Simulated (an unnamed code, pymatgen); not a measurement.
**Powder indexing, worked**

The list is the powder pattern of one crystalline phase, taken with neutrons of λ = 1.225 Å (absorption by Ir left out). Its formula is SbIrO4. Its calculated density is 8.01 g/cm³.

Simulated with pymatgen: kinematic powder neutron diffraction, constant wavelength, bound coherent scattering lengths of natural elements, Lorentz factor 1/(sin² θ cos θ), nuclear scattering alone; isotropic B of 0.43 Å² (Ir), 0.57 Å² (Sb) and 0.71 Å² (O). Listed are lines of intensity 0.1 or more between 5° and 55°.

| 2θ (°) | I |
| --- | --- |
| 14.399 | 5.6 |
| 19.028 | 100.0 |
| 24.984 | 2.9 |
| 28.050 | 1.1 |
| 28.953 | 2.6 |
| 29.031 | 33.5 |
| 35.624 | 85.8 |
| 38.607 | 3.2 |
| 38.668 | 0.7 |
| 40.693 | 44.5 |
| 40.809 | 62.9 |
| 44.168 | 1.6 |
| 45.942 | 0.9 |
| 46.590 | 52.8 |
| 51.266 | 42.0 |
| 51.411 | 12.6 |
| 53.538 | 1.8 |

Find the lattice, the cell and the symmetry.

The lines index on tetragonal axes, where 1/d² = (h² + k²)/a² + l²/c². Least squares over the listed lines gives 1/a² = 0.062356 and 1/c² = 0.010466 Å⁻².

```
2θ (°)  1/d² obs  hkl  1/d² calc
14.399   0.04187  002    0.04186
19.028   0.07282  101    0.07282
24.984   0.12471  110    0.12471
28.050   0.15655  103    0.15655
28.953   0.16657  112    0.16658
29.031   0.16745  004    0.16746
35.624   0.24942  200    0.24943
38.607   0.29129  202    0.29129
38.668   0.29217  114    0.29217
40.693   0.32225  211    0.32225
40.809   0.32401  105    0.32401
44.168   0.37678  006    0.37678
45.942   0.40598  213    0.40598
46.590   0.41687  204    0.41688
51.266   0.49885  220    0.49885
51.411   0.50148  116    0.50149
53.538   0.54072  222    0.54072
```

Cell: a = 4.0046 Å, c = 9.7748 Å; volume 156.8 Å³.

All indices obey h+k+l=2n, so the lattice is body-centred (I). The space group sets no further condition on zones or rows. Absences alone leave I4, I-4, I4/m, I422, I4mm, I-4m2, I-42m and I4/mmm; intensities must choose among them.

Z = ρV/(1.6605 M) = 8.01 × 156.8/(1.6605 × 377.97) = 2.00, so Z = 2.

Structure used (SbIrO4, I-4m2 (no. 119)):

| site | atom | x | y | z |
| --- | --- | --- | --- | --- |
| 2a | Ir | 0 | 0 | 0 |
| 2c | Sb | 0 | 1/2 | 1/4 |
| 4e | O | 1/2 | 1/2 | 0.2953 |
| 4f | O | 0 | 1/2 | 0.4646 |

A made-up structure: cell and coordinates come from a PBEsol relaxation of a made-up starting structure.

Wall times of the underlying runs (SbIrO4), all on 4 threads of Arm Neoverse V1, shared host:

| program | run | level | atoms | k-mesh | cutoff | wall time |
| --- | --- | --- | --- | --- | --- | --- |
| pymatgen | neutron powder pattern | – | – | – | – | 1.3 s |
| unnamed code | cell relaxation | PBEsol | 6 | 10×10×10 | 420 eV | 63 s |

[Logs are printed without paths, hosts, clocks, repeated set-up lines and the standing remarks that a program may print on its own settings, such as how far it seeks lower states.]

[A formula made up here can match a known compound.]
